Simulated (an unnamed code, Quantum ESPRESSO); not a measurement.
# Tuning the work function of Nb(100), part 2 of 9

Aim: how a monolayer of each of several elements shifts the work function of Nb(100).

Quantum ESPRESSO 7.5; plane-wave DFT, PBE, GBRV ultrasoft pseudopotentials; geometry by the unnamed code with PAW datasets.

So far. Step 2 (Relaxation with the unnamed code, clean face): The relaxation lowers the energy by 27 meV an atom. Held were the atoms numbered 1, 2 and 3; the forces quoted are those on the free ones.

### Step 3. Self-consistent run, clean face

The effective screening medium with bc1 puts vacuum on both sides and removes the images along the normal. The slab must sit about z = 0, symmetry is kept, and the .esm1 file holds the planar potential.

Level of this step: plane-wave DFT, PBE, GBRV ultrasoft pseudopotentials (Quantum ESPRESSO 7.5).

File clean.esm.in:

```
&control
  prefix = 'clean.esm'
  outdir = './out'
  pseudo_dir = './pseudo'
  calculation = 'scf'
  tprnfor = .true.
/
&system
  ibrav = 0
  nat = 5
  ntyp = 1
  ecutwfc = 40
  ecutrho = 200
  occupations = 'smearing'
  smearing = 'mv'
  degauss = 0.02
  assume_isolated = 'esm'
  esm_bc = 'bc1'
/
&electrons
  conv_thr = 1e-07
  mixing_beta = 0.4
  electron_maxstep = 120
  mixing_mode = 'local-TF'
/
ATOMIC_SPECIES
  Nb  92.9064  nb_pbe_v1.uspp.F.UPF
CELL_PARAMETERS angstrom
  3.30000000000000 0.00000000000000 0.00000000000000
  0.00000000000000 3.30000000000000 0.00000000000000
  0.00000000000000 0.00000000000000 22.60000000000000
ATOMIC_POSITIONS crystal
  Nb  0.000000000000 0.000000000000 -0.142352850246
  Nb  0.500000000000 0.500000000000 -0.069344000746
  Nb  0.000000000000 0.000000000000 0.003664848854
  Nb  0.500000000000 0.500000000000 0.078653560375
  Nb  -0.000000000000 0.000000000000 0.142352850246
K_POINTS automatic
  8 8 1 0 0 0
```

Launch:

```
$ OMP_NUM_THREADS=1 mpirun -n 2 pw.x -nk 2 -in clean.esm.in > clean.esm.out
```

Output:

```text
Program PWSCF v.7.5 starts
[citation notice left out]

     Parallel version (MPI & OpenMP), running on       2 processor cores
     Number of MPI processes:                 2
     Threads/MPI process:                     1

     MPI processes distributed on     1 nodes
[...]
Current dimensions of program PWSCF are:
     Max number of different atomic species (ntypx) = 10
     Max number of k-points (npk) =  40000
     Max angular momentum in pseudopotentials (lmaxx) =  4
     Message from routine setup:
     using ibrav=0 with symmetry is DISCOURAGED, use correct ibrav instead

     K-points division:     npool     =       2
     Subspace diagonalization in iterative solution of the eigenvalue problem:
     a serial algorithm will be used

     G-vector sticks info
     --------------------
     sticks:   dense  smooth     PW     G-vecs:    dense   smooth      PW
     Sum         621     497    145                79157    56843    9671

     Using Slab Decomposition

     bravais-lattice index     =            0
     lattice parameter (alat)  =       6.2361  a.u.
     unit-cell volume          =    1660.8596 (a.u.)^3
     number of atoms/cell      =            5
     number of atomic types    =            1
     number of electrons       =        65.00
     number of Kohn-Sham states=           40
     kinetic-energy cutoff     =      40.0000  Ry
     charge density cutoff     =     200.0000  Ry
     scf convergence threshold =      1.0E-07
     mixing beta               =       0.4000
     number of iterations used =            8  local-TF  mixing
     Exchange-correlation= SLA  PW   PBE  PBE
                           (   1   4   3   4   0   0   0)

     Effective Screening Medium Method
     =================================
     Boundary Conditions: Vacuum-Slab-Vacuum
     total charge in unit cell        =   0.0000
     grid points for fit at edges     =        4

     celldm(1)=   6.236096  celldm(2)=   0.000000  celldm(3)=   0.000000
     celldm(4)=   0.000000  celldm(5)=   0.000000  celldm(6)=   0.000000

     crystal axes: (cart. coord. in units of alat)
               a(1) = (   1.000000   0.000000   0.000000 )
               a(2) = (   0.000000   1.000000   0.000000 )
               a(3) = (   0.000000   0.000000   6.848485 )

     reciprocal axes: (cart. coord. in units 2 pi/alat)
               b(1) = (  1.000000  0.000000  0.000000 )
               b(2) = (  0.000000  1.000000  0.000000 )
               b(3) = (  0.000000  0.000000  0.146018 )

     PseudoPot. # 1 for Nb read from file:
     ./pseudo/nb_pbe_v1.uspp.F.UPF
     Pseudo is Ultrasoft + core correction, Zval = 13.0
     Generated by new atomic code, or converted to UPF format
     Using radial grid of  887 points,  6 beta functions with:
                l(1) =   0
                l(2) =   0
                l(3) =   1
                l(4) =   1
                l(5) =   2
                l(6) =   2
     Q(r) pseudized with  6 coefficients,  rinner =    1.000   1.000   1.000
                                                       1.000   1.000

     atomic species   valence    mass     pseudopotential
     Nb               13.00    92.90640     Nb( 1.00)

      8 Sym. Ops. (no inversion) found

   Cartesian axes

     site n.     atom                  positions (alat units)
         1        Nb     tau(   1) = (   0.0000000   0.0000000  -0.9749013  )
         2        Nb     tau(   2) = (   0.5000000   0.5000000  -0.4749013  )
         3        Nb     tau(   3) = (   0.0000000   0.0000000   0.0250987  )
         4        Nb     tau(   4) = (   0.5000000   0.5000000   0.5386577  )
         5        Nb     tau(   5) = (   0.0000000   0.0000000   0.9749013  )

     number of k points=    15  Marzari-Vanderbilt smearing, width (Ry)=  0.0200
                       cart. coord. in units 2pi/alat
        k(    1) = (   0.0000000   0.0000000   0.0000000), wk =   0.0312500
        k(    2) = (   0.0000000   0.1250000   0.0000000), wk =   0.1250000
        k(    3) = (   0.0000000   0.2500000   0.0000000), wk =   0.1250000
        k(    4) = (   0.0000000   0.3750000   0.0000000), wk =   0.1250000
        k(    5) = (   0.0000000  -0.5000000   0.0000000), wk =   0.0625000
        k(    6) = (   0.1250000   0.1250000   0.0000000), wk =   0.1250000
        k(    7) = (   0.1250000   0.2500000   0.0000000), wk =   0.2500000
        k(    8) = (   0.1250000   0.3750000   0.0000000), wk =   0.2500000
        k(    9) = (   0.1250000  -0.5000000   0.0000000), wk =   0.1250000
        k(   10) = (   0.2500000   0.2500000   0.0000000), wk =   0.1250000
[...]
k(   15) = (  -0.5000000  -0.5000000   0.0000000), wk =   0.0312500

     Dense  grid:    79157 G-vectors     FFT dimensions: (  30,  30, 200)

     Smooth grid:    56843 G-vectors     FFT dimensions: (  25,  25, 180)

     Initial potential from superposition of free atoms

     starting charge      64.9863, renormalised to      65.0000

     negative rho (up, down):  4.134E-03 0.000E+00
     Starting wfcs are   65 randomized atomic wfcs

     Self-consistent Calculation

     iteration #  1     ecut=    40.00 Ry     beta= 0.40
     Davidson diagonalization with overlap
     ethr =  1.00E-02,  avg # of iterations =  1.5

     negative rho (up, down):  1.658E-03 0.000E+00

     total energy              =    -589.40778453 Ry
     estimated scf accuracy    <       4.09761639 Ry

     iteration #  2     ecut=    40.00 Ry     beta= 0.40
[...]
negative rho (up, down):  1.800E-04 0.000E+00

[...]
total energy              =    -589.10880856 Ry
     estimated scf accuracy    <       1.98150968 Ry

     iteration #  3     ecut=    40.00 Ry     beta= 0.40
[...]
negative rho (up, down):  4.003E-04 0.000E+00

[...]
total energy              =    -589.14876776 Ry
     estimated scf accuracy    <       1.17896398 Ry

     iteration #  4     ecut=    40.00 Ry     beta= 0.40
[...]
negative rho (up, down):  1.072E-04 0.000E+00

[...]
total energy              =    -589.57066562 Ry
     estimated scf accuracy    <       2.47198749 Ry

     iteration #  5     ecut=    40.00 Ry     beta= 0.40
[...]
negative rho (up, down):  8.684E-05 0.000E+00

[...]
total energy              =    -589.35799150 Ry
     estimated scf accuracy    <       0.18103065 Ry

     iteration # 10     ecut=    40.00 Ry     beta= 0.40
[...]
negative rho (up, down):  5.228E-05 0.000E+00

[...]
total energy              =    -589.41399159 Ry
     estimated scf accuracy    <       0.07091509 Ry

     iteration # 11     ecut=    40.00 Ry     beta= 0.40
[...]
c_bands:  1 eigenvalues not converged
     c_bands:  1 eigenvalues not converged
[...]
negative rho (up, down):  4.229E-05 0.000E+00

[...]
total energy              =    -589.43833607 Ry
     estimated scf accuracy    <       0.15030856 Ry

     iteration # 12     ecut=    40.00 Ry     beta= 0.40
[...]
negative rho (up, down):  4.024E-05 0.000E+00

[...]
total energy              =    -589.44925741 Ry
     estimated scf accuracy    <       0.18261673 Ry

     iteration # 13     ecut=    40.00 Ry     beta= 0.40
[...]
negative rho (up, down):  8.990E-05 0.000E+00

[...]
total energy              =    -589.42539280 Ry
     estimated scf accuracy    <       0.47336019 Ry

     iteration # 14     ecut=    40.00 Ry     beta= 0.40
[...]
negative rho (up, down):  5.487E-05 0.000E+00

[...]
total energy              =    -589.44594686 Ry
     estimated scf accuracy    <       0.09154913 Ry

[...]
iteration # 29     ecut=    40.00 Ry     beta= 0.40
[...]
negative rho (up, down):  4.265E-03 0.000E+00

[...]
total energy              =    -589.41909940 Ry
     estimated scf accuracy    <       0.00010947 Ry

     iteration # 30     ecut=    40.00 Ry     beta= 0.40
[...]
negative rho (up, down):  4.210E-03 0.000E+00

[...]
total energy              =    -589.41914214 Ry
     estimated scf accuracy    <       0.00002419 Ry

     iteration # 31     ecut=    40.00 Ry     beta= 0.40
[...]
negative rho (up, down):  4.234E-03 0.000E+00

[...]
total energy              =    -589.41915016 Ry
     estimated scf accuracy    <       0.00000229 Ry

     iteration # 32     ecut=    40.00 Ry     beta= 0.40
[...]
c_bands:  1 eigenvalues not converged
[...]
negative rho (up, down):  4.206E-03 0.000E+00

[...]
total energy              =    -589.41909974 Ry
     estimated scf accuracy    <       0.00000223 Ry

     iteration # 33     ecut=    40.00 Ry     beta= 0.40
[...]
negative rho (up, down):  4.142E-03 0.000E+00

[...]
total energy              =    -589.41904445 Ry
     estimated scf accuracy    <       0.00000088 Ry

     iteration # 34     ecut=    40.00 Ry     beta= 0.40
[...]
negative rho (up, down):  4.123E-03 0.000E+00

[...]
total energy              =    -589.41906415 Ry
     estimated scf accuracy    <       0.00000231 Ry

     iteration # 35     ecut=    40.00 Ry     beta= 0.40
[...]
negative rho (up, down):  4.084E-03 0.000E+00

[...]
total energy              =    -589.41905134 Ry
     estimated scf accuracy    <       0.00000072 Ry

     iteration # 36     ecut=    40.00 Ry     beta= 0.40
[...]
negative rho (up, down):  4.149E-03 0.000E+00

[...]
End of self-consistent calculation

          k = 0.0000 0.0000 0.0000 (  7077 PWs)   bands (ev):

   -58.7234 -58.5442 -58.1295 -57.9259 -57.7721 -34.8788 -34.7504 -34.7062
   -34.7062 -34.6267 -34.6267 -34.4083 -34.1987 -34.1987 -34.0653 -33.7949
   -33.7949 -33.6812 -33.5520 -33.5520  -9.2079  -7.9564  -7.3882  -7.1028
    -6.6139  -6.6023  -6.2414  -4.9917  -3.6124  -3.5267  -3.4937  -3.4937
    -3.4367  -3.2907  -3.2896  -2.8589  -2.8056  -2.8056  -2.7727  -1.4515

          k = 0.0000 0.1250 0.0000 (  7079 PWs)   bands (ev):

   -58.7185 -58.5359 -58.1188 -57.9290 -57.7797 -34.8895 -34.7905 -34.7563
   -34.6914 -34.6778 -34.6015 -34.3621 -34.3030 -34.1849 -33.9698 -33.8598
   -33.8075 -33.6368 -33.5808 -33.5786  -8.9084  -7.7344  -7.1777  -6.8951
    -6.5589  -6.5220  -6.0442  -4.9489  -4.0156  -3.9930  -3.8352  -3.6813
    -3.4950  -3.3309  -3.1903  -3.0630  -2.7737  -2.1295  -2.0757  -1.9858

          k = 0.0000 0.2500 0.0000 (  7105 PWs)   bands (ev):

   -58.7068 -58.5154 -58.0886 -57.9392 -57.7997 -34.9299 -34.8957 -34.8458
   -34.7717 -34.6563 -34.5348 -34.4029 -34.3352 -34.1421 -33.9168 -33.8912
   -33.8422 -33.6612 -33.6428 -33.5785  -8.1196  -7.2914  -6.7953  -6.6871
    -6.5437  -6.2291  -5.2197  -4.6787  -4.4688  -4.4316  -4.2967  -3.8704
    -3.8384  -3.5268  -3.3446  -2.4770  -2.2517  -2.1376  -1.9372  -1.7063

          k = 0.0000 0.3750 0.0000 (  7128 PWs)   bands (ev):

   -58.6951 -58.4945 -58.0454 -57.9603 -57.8222 -35.0040 -34.9738 -34.9116
   -34.8695 -34.6212 -34.4723 -34.4585 -34.3435 -34.0672 -33.9291 -33.8905
   -33.8743 -33.7695 -33.6299 -33.5825  -7.3337  -7.2282  -6.7971  -6.4593
    -6.2263  -5.5068  -5.1161  -4.9582  -4.4565  -4.2493  -4.1956  -4.1189
    -3.9653  -3.1256  -3.0510  -2.6639  -2.0940  -1.9667  -1.7390  -1.7224

          k = 0.0000-0.5000 0.0000 (  7120 PWs)   bands (ev):

   -58.6902 -58.4857 -58.0074 -57.9886 -57.8323 -35.0283 -35.0185 -34.9204
   -34.9189 -34.6065 -34.5063 -34.4234 -34.3458 -33.9791 -33.9541 -33.9453
   -33.8526 -33.8314 -33.6204 -33.5894  -7.3200  -7.2256  -6.6169  -6.3129
    -5.9061  -5.2492  -5.1579  -4.9939  -4.7635  -4.2757  -4.1759  -4.1173
    -3.8281  -3.1343  -2.8920  -2.5955  -1.9071  -1.5717  -1.5669  -1.4435

          k = 0.1250 0.1250 0.0000 (  7117 PWs)   bands (ev):

   -58.7140 -58.5283 -58.1085 -57.9316 -57.7860 -34.8936 -34.8033 -34.7503
   -34.7400 -34.6797 -34.6504 -34.3425 -34.2879 -34.2417 -33.9322 -33.8730
   -33.8150 -33.6641 -33.6084 -33.5588  -8.6219  -7.4898  -6.9141  -6.7404
    -6.3990  -6.2639  -6.0300  -5.0608  -4.4850  -4.1182  -4.0881  -3.7500
    -3.4889  -3.4145  -3.2114  -3.1882  -2.8134  -2.1461  -2.0260  -1.7083

[...]
the Fermi energy is    -3.6951 ev

!    total energy              =    -589.41899424 Ry
     estimated scf accuracy    <       0.00000010 Ry
     smearing contrib. (-TS)   =       0.00151651 Ry
     internal energy E=F+TS    =    -589.42051075 Ry

     The total energy is F=E-TS. E is the sum of the following terms:
     one-electron contribution =    6852.61237102 Ry
     hartree contribution      =   -3443.89999994 Ry
     xc contribution           =     -91.86300331 Ry
     ewald contribution        =   -3906.26987853 Ry

     convergence has been achieved in  36 iterations

     negative rho (up, down):  4.149E-03 0.000E+00

     Forces acting on atoms (cartesian axes, Ry/au):

     atom    1 type  1   force =     0.00000000    0.00000000    0.05167680
     atom    2 type  1   force =     0.00000000    0.00000000   -0.05098193
     atom    3 type  1   force =     0.00000000    0.00000000    0.00035057
     atom    4 type  1   force =     0.00000000    0.00000000    0.00232549
     atom    5 type  1   force =     0.00000000    0.00000000   -0.00291978

     Total force =     0.072689     Total SCF correction =     0.001568

[...]
=------------------------------------------------------------------------------=
   JOB DONE.
=------------------------------------------------------------------------------=
[...]
```

Read from the output:

| Property | Result |
| --- | --- |
| free energy | -8019.4540 eV |
| Fermi energy | -3.695 eV |
| vacuum line at the lower end of the cell, over the Fermi level | 3.764 eV |
| vacuum line at the upper end of the cell, over the Fermi level | 3.626 eV |

The potential energy, planar mean oscillates, so the rows of the table below give means over windows of 1.59 Å about each position, cut where the curve ends. Its maxima inside the range that stand out by 2 % of the span (Å: eV): -2.4: -6.51, -0.8: -6.76, 0.9: -5.98, 2.5: -10.4. Its minima: -3.2: -21.5, -1.6: -21.3, 0.1: -21.4, 1.8: -21.5, 3.2: -21.8.

Electrostatic potential energy of an electron; zero at the Fermi level. Potential energy, planar mean against z; means over each step:

| z (Å) | potential energy, planar mean (eV) |
| --- | --- |
| -10.51 | 3.76 |
| -8.92 | 3.76 |
| -7.33 | 3.75 |
| -5.74 | 3.46 |
| -4.15 | -4.46 |
| -2.56 | -13.7 |
| -0.97 | -13.7 |
| 0.62 | -13.3 |
| 2.21 | -16.2 |
| 3.80 | -9.41 |
| 5.39 | 3.07 |
| 6.98 | 3.60 |
| 8.57 | 3.63 |
| 10.16 | 3.63 |

The vacuum levels are read from the outermost 0.7 Å of the cell on either side.

The run needed 36 iterations to bring the estimated error under 1e-07 Ry; the largest force on any atom, held or free, is 1.33 eV/Å.

Inside the slab this potential holds the local part of the pseudopotentials, which can be repulsive at the nuclei; only its value in the vacuum has a meaning of its own.

(Continued in part 3 of 9.)

[Logs are printed without paths, hosts, clocks, repeated set-up lines and the standing remarks that a program may print on its own settings, such as how far it seeks lower states.]

[Hosts, paths, dates, database ids (printed as entryN), source tags and the programs' standing remarks are cut or masked in the printed files.]

[Maps of the electrostatic potential energy from the unnamed code leave out the sawtooth potential of an applied field or a dipole correction, so their vacuum need not be flat; planar profiles and work functions include it.]
